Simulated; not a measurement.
## BaLiCl3 (built on the sites of a database entry of BaLiF3), mode at q = (-0.5, -0.5, -0.5) of 81.9i cm⁻¹, pattern of space group no. 140: energy from the parent against largest atomic shift, fitted and tested on a withheld row

System: BaLiCl3 (built on the sites of a database entry of BaLiF3), mode at q = (-0.5, -0.5, -0.5) of 81.9i cm⁻¹, pattern of space group no. 140, 2 Ba, 2 Li and 6 Cl in the cell. Cell as run: a = 6.777, b = 6.777, c = 6.777 Å, angles 90.0, 60.0, 60.0°, 10 atoms. From the study “What BaLiCl3 (built on the sites of a database entry of BaLiF3) distorts into”.

Method: DFT PBEsol, scalar-relativistic, plane waves, PAW. Settings shared by all rows: cutoff 420 eV, 4×4×4 k-mesh. Of the 4 patterns followed to their end from this parent, this one ends 1.80 meV/atom above the lowest, Imma. Another end point lies within 1 meV/atom; how such a difference moves with mesh and cutoff was not tested. Each path keeps the symmetry of its pattern, so a lower phase may lie along a pattern not tried. Spin-orbit coupling is left out, which can matter for the heavy elements here. The starting cell was built on a prototype and not taken from a measurement, so the phase need not exist.

Computed values, one withheld:

```csv
largest atomic shift (Å),energy from the parent (meV/atom)
0,0.00
0.04,-0.28
0.08,?
0.14,-3.25
0.22,-7.38
0.32,-13.22
0.45,-18.11
0.6,-12.00
```

**Question.** Choose a law, fit it, and give the withheld energy from the parent (largest atomic shift = 0.08 Å).

**Law.** Measured from the parent, where it is zero, the energy is expanded in even powers of the amplitude, as for a mode whose two signs are alike. In symbols, E = c2 u² + c4 u⁴ + c6 u⁶, with energy from the parent in meV/atom.

**Fit.** Least squares on 6 rows gives c2 = -173.561, c4 = 449.178 and c6 = -165.727.

```csv
largest atomic shift (Å),computed,fit,computed − fit
0.04,-0.28,-0.277,-0.003
0.14,-3.25,-3.230,-0.020
0.22,-7.38,-7.367,-0.013
0.32,-13.22,-13.241,0.021
0.45,-18.11,-18.103,-0.007
0.6,-12.00,-12.001,0.001
```

The quadratic term is negative, so the parent is unstable along this mode; the fit's minimum lies at u = 0.469 Å, 18.2 meV/atom down.

**Prediction.** At largest atomic shift = 0.08 Å the law predicts -1.092 meV/atom. The computed value is -1.10 meV/atom, 0.008 below the prediction. The row lies between fitted rows, so this is an interpolation. The miss is smaller than the rms residual of the fit, 0.013.

Wall times in the study that this comes from, which may hold more runs than are used here (PBEsol, BaLiCl3, cutoff 420 eV), all on 4 threads of Arm Neoverse V2, shared host:

| run | atoms | k-mesh | q-mesh | runs | wall time |
| --- | --- | --- | --- | --- | --- |
| SCF | 5 | 4×4×4 | – | 3 | 0.49 to 0.84 s each |
| cell relaxation | 5 | 6×6×6 | – | 1 | 4.3 s |
| cell relaxation | 5 | 4×4×4 | – | 2 | 1.7 to 1.9 s each |
| DFPT phonons and Raman tensors | 5 | 4×4×4 | – | 1 | 71 s |
| DFPT phonons | 5 | 4×4×4 | 2×2×2 | 1 | 42 s |
| SCF | 10 | 4×4×4 | – | 8 | 1.4 to 2.1 s each |

[Logs are printed without paths, hosts, clocks, repeated set-up lines and the standing remarks that a program may print on its own settings, such as how far it seeks lower states.]

[Hosts, paths, dates, database ids (printed as entryN), source tags and the programs' standing remarks are cut or masked in the printed files.]
